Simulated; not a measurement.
# Simulated STM of Cu(110)-(1x2)-As, longbridge site, part 3 of 3

Aim: Tersoff-Hamann images and vacuum spectra of Cu(110)-(1x2)-As, longbridge site.

Plane-wave DFT, PBE-D3(BJ), built-in PAW (the session's first sound run).

So far, work function, upper face (eV): step 2 (relaxation) 4.49; step 3 (images and spectra) 4.52.

**4. Another functional: hamiltonian.xc = "r2scan"**

This step: plane-wave DFT, r2SCAN, built-in PAW; Tersoff-Hamann images, but for the change named below.

The geometry is kept and the functional is r2SCAN; other changes against the main runs: but for the change named below files, cutoff 420 → 500 and no dispersion term, which doesn't act on the electrons.

File input.yaml:

```yaml
crystal:
  lattice:
    - [7.22, 0.0, 0.0]
    - [0.0, 2.5526554801, 0.0]
    - [0.0, 0.0, 23.9202707393]
  atoms:
    - { symbol: Cu, position: [0.0, 0.0, 0.3553471486] }
    - { symbol: Cu, position: [0.5, 0.0, 0.3553471486] }
    - { symbol: Cu, position: [0.25, 0.5, 0.4087047277] }
    - { symbol: Cu, position: [0.75, 0.5, 0.4087047277] }
    - { symbol: Cu, position: [0.0050535542, 0.0, 0.4608197556] }
    - { symbol: Cu, position: [0.4949464458, 0.0, 0.4608197556] }
    - { symbol: Cu, position: [0.25, 0.5, 0.5180986156] }
    - { symbol: Cu, position: [0.75, 0.5, 0.5107171664] }
    - { symbol: Cu, position: [-0.0262561487, 0.0, 0.5659512512] }
    - { symbol: Cu, position: [0.5262561487, 0.0, 0.5659512512] }
    - { symbol: As, position: [0.25, 0.0, 0.61964885] }
kpoints:
  mp_grid: { grid: [8, 24, 1] }
hamiltonian:
  xc: r2scan
scf:
  occupations: { method: fermi_dirac, width: 0.05 }
  convergence: { dr2_threshold: 1.0e-09 }
  n_extra_bands: 23
efield:
  axis: 3
  dipole_correction: true
  ramp_position: 0.97
  ramp_width: 0.06
output:
  band_densities: [{ e_range: [-0.4, 0] }, { e_range: [0, 0.4] }]
  write_potential: true
  write_density: true
  volumetric_format: npy
```

The run is started by

```sh
> dft run input.yaml --threads 4 --pin off --max-ram 12288MiB --backend cpu --events-out ev --progress --plain --runs-dir out
```

Numbers of over 12 decimals in the logs are rounded to 6 here.

What it wrote:

```text
[...]
Crystal: 11 atoms, lattice volume = 440.855 Å³
Basis set: ecut = 500 eV, 11189 PW (Γ), exchange–correlation on 216×80×720 points (64 copies of the dense FFT grid, shifted against one another)
Bands: 126, of which v1, the nominal top of the filled ones, is band 103 counted from 1 (102 counted from 0)
Symmetry: 4 space group operations
[...]
k-points: 65 of 192
[...]
SCF iter   1: F=—  HF=-71173.552248 eV  |F-HF|=—  |Δ(HF+E_count)|=         —  Δρ=2.28e-2  dr2=1.38e0  dr2_τ=1.06e-2  ethr=1.77e-3  p=-0.038 e·Å  D=-1.54e-2 V/Å  ΔV_dip=0.37 eV  dr2_dipole=1.61e-2  V_vac-E_F(+/−)=4.87/4.50 eV  ⟨swp⟩=7.8  Hψ=34630  notcnv=0  defer=584
[...]
SCF iter  19: F=-71173.378284 eV  HF=-71173.378284 eV  |F-HF|=8.88e-10  |Δ(HF+E_count)|=  1.46e-11  Δρ=1.78e-7  dr2=1.78e-10  dr2_τ=4.11e-13  ethr=1.00e-12  p=-0.039 e·Å  D=-1.61e-2 V/Å  ΔV_dip=0.38 eV  dr2_dipole=1.95e-13  V_vac-E_F(+/−)=4.66/4.27 eV  ⟨swp⟩=6.1  Hψ=19763  notcnv=0
SCF 1 converged in 19 iterations: F = -71173.378284 eV  dr2 = 1.78e-10
[...]
SCF converged after 19 iterations
an eigenvalue changed by more than its tolerance at an iteration that met the thresholds in force, so the SCF went on 2 times, its first undamped step at iteration 16: the last check found none over its tolerance
Free energy (F): -71173.378284 eV
[...]
Internal energy: -71173.343325 eV  (E = F + TS)
E sigma→0 (E₀):  -71173.360805 eV
Entropy (-TS):   -0.034960 eV (-3.178 meV/atom)
Fermi energy:    1.898241 eV
Dipole field:    D = -0.016052 V/Å  (p = -0.039108 e·Å, saw-weighted, corrected)
Work function:   Φ+ = 4.6563 eV   Φ− = 4.2723 eV
[...]
--- Band table (eV; the first three rows and the last of 65) ---
  k-point 0: bands = [... 99 lower, 0.2992, 0.3527, 0.4189, 0.6159, 0.6581, 1.1584, 2.4965, 3.3417, ... 19 higher]
  k-point 1: bands = [... 99 lower, 0.3073, 0.3573, 0.3974, 0.6425, 0.7661, 1.3054, 2.5389, 3.3911, ... 19 higher]
  k-point 2: bands = [... 99 lower, 0.3052, 0.4142, 0.5079, 0.7274, 1.0018, 1.6300, 2.6646, 3.5359, ... 19 higher]
  k-point 64: bands = [... 99 lower, 1.8256, 1.9638, 2.4727, 2.9090, 3.1786, 3.6273, 3.8532, 4.8967, ... 19 higher]
--- Band densities, each state counted as filled ---
  window                                       electrons  max residual (eV)  cut levels
  e_range: [-0.4, 0]                            1.500000             3.0e-6           0
  e_range: [0, 0.4]                             1.395833             9.1e-6           0
```

Wall time 9 min (4 threads of Arm Neoverse V1, shared host); peak memory 5.4 GiB; 36 min of CPU time.

Numbers from this step:

```
energy at zero smearing        : -71173.3608 eV
work function, upper face      : 4.656 eV
work function, lower face      : 4.272 eV
dipole along the normal        : -0.03911 e·Å
decay constant at -0.4 V       : 1.348 Å⁻¹
decay constant at +0.4 V       : 1.252 Å⁻¹
step between the vacuum levels : 0.3840 eV
```

The work function comes to 4.66 eV, +0.13 eV from the first level.

**5. Another functional: hamiltonian.xc = "lda"**

This step: plane-wave DFT, LDA, built-in PAW; Tersoff-Hamann images, but for the change named below.

The geometry is kept and the functional is LDA; other changes against the main runs: but for the change named below files and no dispersion term, which doesn't act on the electrons.

input.yaml, as its differences from that of step 4:

```diff
@@ -20,3 +20,3 @@
 hamiltonian:
-  xc: r2scan
+  xc: lda
 scf:
```

What it wrote:

```text
[...]
Crystal: 11 atoms, lattice volume = 440.855 Å³
Basis set: ecut = 420 eV, 8659 PW (Γ)
Bands: 126, of which v1, the nominal top of the filled ones, is band 103 counted from 1 (102 counted from 0)
Symmetry: 4 space group operations
[...]
k-points: 65 of 192
[...]
SCF iter   1: F=—  HF=-70326.575938 eV  |F-HF|=—  |Δ(HF+E_count)|=         —  Δρ=1.18e-2  dr2=4.05e-1  ethr=1.77e-3  p=-0.038 e·Å  D=-1.54e-2 V/Å  ΔV_dip=0.37 eV  dr2_dipole=3.81e-2  V_vac-E_F(+/−)=4.89/4.52 eV  ⟨swp⟩=7.9  Hψ=35551  notcnv=0  defer=533
[...]
SCF iter  14: F=-70326.509273 eV  HF=-70326.509273 eV  |F-HF|=4.95e-10  |Δ(HF+E_count)|=  6.69e-10  Δρ=2.26e-7  dr2=1.45e-10  ethr=1.00e-12  p=-0.017 e·Å  D=-6.96e-3 V/Å  ΔV_dip=0.17 eV  dr2_dipole=2.29e-12  V_vac-E_F(+/−)=4.81/4.64 eV  ⟨swp⟩=3.0  Hψ=17500  notcnv=0
SCF 1 converged in 14 iterations: F = -70326.509273 eV  dr2 = 1.45e-10
[...]
SCF converged after 14 iterations
Free energy (F): -70326.509273 eV
[...]
Internal energy: -70326.472884 eV  (E = F + TS)
E sigma→0 (E₀):  -70326.491079 eV
Entropy (-TS):   -0.036389 eV (-3.308 meV/atom)
Fermi energy:    1.647337 eV
Dipole field:    D = -0.006961 V/Å  (p = -0.016959 e·Å, saw-weighted, corrected)
Work function:   Φ+ = 4.8110 eV   Φ− = 4.6445 eV
[...]
--- Band table (eV; the first three rows and the last of 65) ---
  k-point 0: bands = [... 99 lower, 0.1447, 0.1826, 0.2410, 0.3993, 0.4527, 0.9569, 2.1775, 2.9672, ... 19 higher]
  k-point 1: bands = [... 99 lower, 0.1442, 0.1816, 0.2202, 0.4243, 0.5579, 1.0995, 2.2182, 3.0154, ... 19 higher]
  k-point 2: bands = [... 99 lower, 0.1345, 0.2344, 0.3269, 0.5050, 0.7849, 1.4126, 2.3389, 3.1564, ... 19 higher]
  k-point 64: bands = [... 99 lower, 1.5970, 1.7118, 2.2141, 2.6206, 2.8792, 3.2872, 3.5213, 4.5379, ... 19 higher]
--- Band densities, each state counted as filled ---
  window                                       electrons  max residual (eV)  cut levels
  e_range: [-0.4, 0]                            1.645833             2.7e-6           0
  e_range: [0, 0.4]                             1.416667             2.5e-5           0
```

Run time: 3.6 min. Hardware: 4 threads; peak memory 3.8 GiB.

Numbers from this step:

```
energy at zero smearing        : -70326.4911 eV
work function, upper face      : 4.811 eV
work function, lower face      : 4.644 eV
dipole along the normal        : -0.01696 e·Å
decay constant at -0.4 V       : 1.328 Å⁻¹
decay constant at +0.4 V       : 1.251 Å⁻¹
step between the vacuum levels : 0.1665 eV
```

The work function comes to 4.81 eV, +0.29 eV from the first level.

**6. Varying the input**

This step: plane-wave DFT, PBE-D3(BJ), built-in PAW; Tersoff-Hamann images.

A run with a changed input: it repeats the earlier run that gave the images with kpoints.mp_grid.grid from [8, 24, 1] to [2, 6, 1]; its output block differs too.

input.yaml, as its differences from that of step 5:

```diff
@@ -18,5 +18,6 @@
 kpoints:
-  mp_grid: { grid: [8, 24, 1] }
+  mp_grid: { grid: [2, 6, 1] }
 hamiltonian:
-  xc: lda
+  xc: pbe
+  dispersion: d3bj
 scf:
```

What it wrote:

```text
[...]
Crystal: 11 atoms, lattice volume = 440.855 Å³
Basis set: ecut = 420 eV, 8659 PW (Γ)
Bands: 126, of which v1, the nominal top of the filled ones, is band 103 counted from 1 (102 counted from 0)
Symmetry: 4 space group operations
[...]
k-points: 8 of 12
[...]
SCF iter   1: F=—  HF=-71109.168749 eV  |F-HF|=—  |Δ(HF+E_count)|=         —  Δρ=2.84e-3  dr2=1.57e-1  ethr=1.77e-3  p=-0.038 e·Å  D=-1.54e-2 V/Å  ΔV_dip=0.37 eV  dr2_dipole=1.70e-3  V_vac-E_F(+/−)=4.58/4.21 eV  ⟨swp⟩=7.9  Hψ=4313  notcnv=0  defer=64
[...]
SCF iter  16: F=-71109.168208 eV  HF=-71109.168208 eV  |F-HF|=2.42e-9  |Δ(HF+E_count)|=   3.99e-9  Δρ=2.80e-7  dr2=5.37e-10  ethr=1.00e-12  p=-0.027 e·Å  D=-1.09e-2 V/Å  ΔV_dip=0.26 eV  dr2_dipole=5.03e-11  V_vac-E_F(+/−)=4.58/4.32 eV  ⟨swp⟩=15.5  Hψ=4438  notcnv=0
SCF 1 converged in 16 iterations: F = -71109.168208 eV  dr2 = 5.37e-10
[...]
SCF converged after 16 iterations
Free energy (F): -71109.168208 eV
[...]
Internal energy: -71109.113506 eV  (E = F + TS)
E sigma→0 (E₀):  -71109.140857 eV
Entropy (-TS):   -0.054701 eV (-4.973 meV/atom)
Fermi energy:    1.958082 eV
Dipole field:    D = -0.010884 V/Å  (p = -0.026516 e·Å, saw-weighted, corrected)
Work function:   Φ+ = 4.5818 eV   Φ− = 4.3214 eV
[...]
--- Band table (eV; the first three rows and the last of 8) ---
  k-point 0: bands = [... 99 lower, 0.4567, 0.4995, 0.5689, 0.7434, 0.8143, 1.2673, 2.5244, 3.2976, ... 19 higher]
  k-point 1: bands = [... 99 lower, 0.5229, 0.8095, 0.9499, 1.2341, 1.7418, 2.5383, 3.1510, 4.0158, ... 19 higher]
  k-point 2: bands = [... 99 lower, 0.8703, 1.3668, 1.6931, 1.9808, 2.5878, 3.2818, 4.4070, 4.8639, ... 19 higher]
  k-point 7: bands = [... 99 lower, 1.9455, 2.0381, 2.6424, 2.9611, 3.2140, 3.6271, 3.8573, 4.8686, ... 19 higher]
--- Band densities, each state counted as filled ---
  window                                       electrons  max residual (eV)  cut levels
  e_range: [-0.4, 0]                            2.333333             3.6e-6           0
  e_range: [0, 0.4]                             1.000000             1.4e-5           0
```

The job ended after 23 s (4 threads; peak memory 1.5 GiB).

```csv
quantity,this run,earlier run,difference
"work function, upper face (eV)",4.582,4.525,0.057
"work function, lower face (eV)",4.321,4.288,0.033
dipole along the normal (e·Å),-0.02652,-0.02408,-0.0024
decay constant at -0.4 V (Å⁻¹),1.355,1.292,0.064
decay constant at +0.4 V (Å⁻¹),1.308,1.206,0.10
```

What moves beyond 0.01 in its unit (for the dipole 0.5 % and 5e-5 e·Å): dipole along the normal (-0.00244 e·Å), decay constant at +0.4 V (+0.102 Å⁻¹), decay constant at -0.4 V (+0.0636 Å⁻¹), work function, upper face (+0.0571 eV) and work function, lower face (+0.0332 eV).

The change shows in the results, which are not taken further.

**7. Varying the input**

Another changed input: it repeats the earlier run that gave the images with efield.ramp_width from 0.06 to 0.04, efield.dipole_correction from true to false and efield.amplitude to 0.1; its output block differs too.

input.yaml, as its differences from that of step 6:

```diff
@@ -18,3 +18,3 @@
 kpoints:
-  mp_grid: { grid: [2, 6, 1] }
+  mp_grid: { grid: [8, 24, 1] }
 hamiltonian:
@@ -28,5 +28,6 @@
   axis: 3
-  dipole_correction: true
+  dipole_correction: false
   ramp_position: 0.97
-  ramp_width: 0.06
+  ramp_width: 0.04
+  amplitude: 0.1
 output:
```

What it wrote:

```text
[...]
Crystal: 11 atoms, lattice volume = 440.855 Å³
Basis set: ecut = 420 eV, 8659 PW (Γ)
Bands: 126, of which v1, the nominal top of the filled ones, is band 103 counted from 1 (102 counted from 0)
Symmetry: 4 space group operations
[...]
k-points: 65 of 192
[...]
SCF iter   1: F=—  HF=-71109.369392 eV  |F-HF|=—  |Δ(HF+E_count)|=         —  Δρ=6.53e-3  dr2=3.07e0  ethr=1.77e-3  p=-0.038 e·Å  V_vac-E_F(+/−)=5.47/3.21 eV  ⟨swp⟩=7.9  Hψ=35289  notcnv=0  defer=519
[...]
SCF iter  14: F=-71109.266383 eV  HF=-71109.266383 eV  |F-HF|=1.63e-9  |Δ(HF+E_count)|=   1.01e-8  Δρ=2.66e-7  dr2=3.95e-10  ethr=1.00e-12  p=0.100 e·Å  V_vac-E_F(+/−)=5.49/3.32 eV  ⟨swp⟩=15.7  Hψ=36114  notcnv=0
SCF 1 converged in 14 iterations: F = -71109.266383 eV  dr2 = 3.95e-10
[...]
SCF converged after 14 iterations
Free energy (F): -71109.266383 eV
[...]
Internal energy: -71109.229812 eV  (E = F + TS)
E sigma→0 (E₀):  -71109.248098 eV
Entropy (-TS):   -0.036571 eV (-3.325 meV/atom)
Fermi energy:    1.975291 eV
Dipole field:    D = 0.041087 V/Å  (p = 0.100102 e·Å, saw-weighted)
Work function:   not extracted (applied field tilts the vacuum); planar V_es + V_field profile in the machine report
[...]
--- Band table (eV; the first three rows and the last of 65) ---
  k-point 0: bands = [... 99 lower, 0.4843, 0.5260, 0.5862, 0.7308, 0.7891, 1.2623, 2.4897, 3.2713, ... 19 higher]
  k-point 1: bands = [... 99 lower, 0.4848, 0.5197, 0.5650, 0.7566, 0.8943, 1.4084, 2.5304, 3.3200, ... 19 higher]
  k-point 2: bands = [... 99 lower, 0.4772, 0.5781, 0.6626, 0.8396, 1.1205, 1.7250, 2.6514, 3.4625, ... 19 higher]
  k-point 64: bands = [... 99 lower, 1.9225, 2.0380, 2.5539, 2.9519, 3.2011, 3.6211, 3.8454, 4.8578, ... 19 higher]
--- Band densities, each state counted as filled ---
  window                                       electrons  max residual (eV)  cut levels
  e_range: [-0.4, 0]                            1.625000             5.0e-6           0
  e_range: [0, 0.4]                             1.395833             3.6e-5           0
```

Run time: 3.5 min. Hardware: 4 threads; peak memory 3.8 GiB; 14 min of CPU time.

```csv
quantity,this run,earlier run,difference
dipole along the normal (e·Å),0.1001,-0.02408,0.12
decay constant at -0.4 V (Å⁻¹),1.347,1.292,0.055
decay constant at +0.4 V (Å⁻¹),1.267,1.206,0.061
```

The applied field differs between the two, so the dipoles differ in any case.

With the dipole correction off, the periodic images add a field of their own to the typed one.

Besides the dipole, what moves beyond 0.01 in its unit (for the dipole 0.5 % and 5e-5 e·Å): decay constant at +0.4 V (+0.061 Å⁻¹) and decay constant at -0.4 V (+0.0551 Å⁻¹).

These numbers are not those of the isolated slab.

**8. Summary of results**

```yaml
work_function: 4.52 eV
filled_states_sample_bias_minus_0p05_v_setpoint_the_mean_density_at_4_a: corrugation 0.81 Å, highest over As
filled_states_sample_bias_minus_0p4_v_setpoint_the_mean_density_at_4_a: corrugation 1.1 Å, highest over As
filled_states_sample_bias_minus_1p2_v_setpoint_the_mean_density_at_4_a: corrugation 1.1 Å, highest over As
empty_states_sample_bias_plus_0p05_v_setpoint_the_mean_density_at_2p5_a: corrugation 1.4 Å, highest over As
empty_states_sample_bias_plus_0p05_v_setpoint_the_mean_density_at_4_a: corrugation 0.72 Å, highest over As
empty_states_sample_bias_plus_0p4_v_setpoint_the_mean_density_at_4_a: corrugation 0.97 Å, highest over As
empty_states_sample_bias_plus_1p2_v_setpoint_the_mean_density_at_2p5_a: corrugation 1.3 Å, highest over As
empty_states_sample_bias_plus_1p2_v_setpoint_the_mean_density_at_4_a: corrugation 1.0 Å, highest over As
```

In words: The bright spots lie over As in the filled states and over As in the empty states, with corrugations from 0.72 to 1.4 Å. Between 3 and 5 Å the density falls as exp(−2κz) with κ from 1.14 to 1.30 Å⁻¹, so the current drops by a factor of 9.9 to 14 per ångström. Windows of 0.1 eV or less hold few states of the mesh, so their images are sensitive to sampling. The Tersoff-Hamann model takes an s-wave tip and leaves out forces between tip and sample. Images nearer than 3 Å are at the edge of what it can describe. The in-plane cell was held at the value typed in, not relaxed. Spin-orbit coupling is left out.

[Logs are printed without paths, hosts, clocks, repeated set-up lines and the standing remarks that a program may print on its own settings, such as how far it seeks lower states.]

[Hosts, paths, dates, database ids (printed as entryN), source tags and the programs' standing remarks are cut or masked in the printed files.]
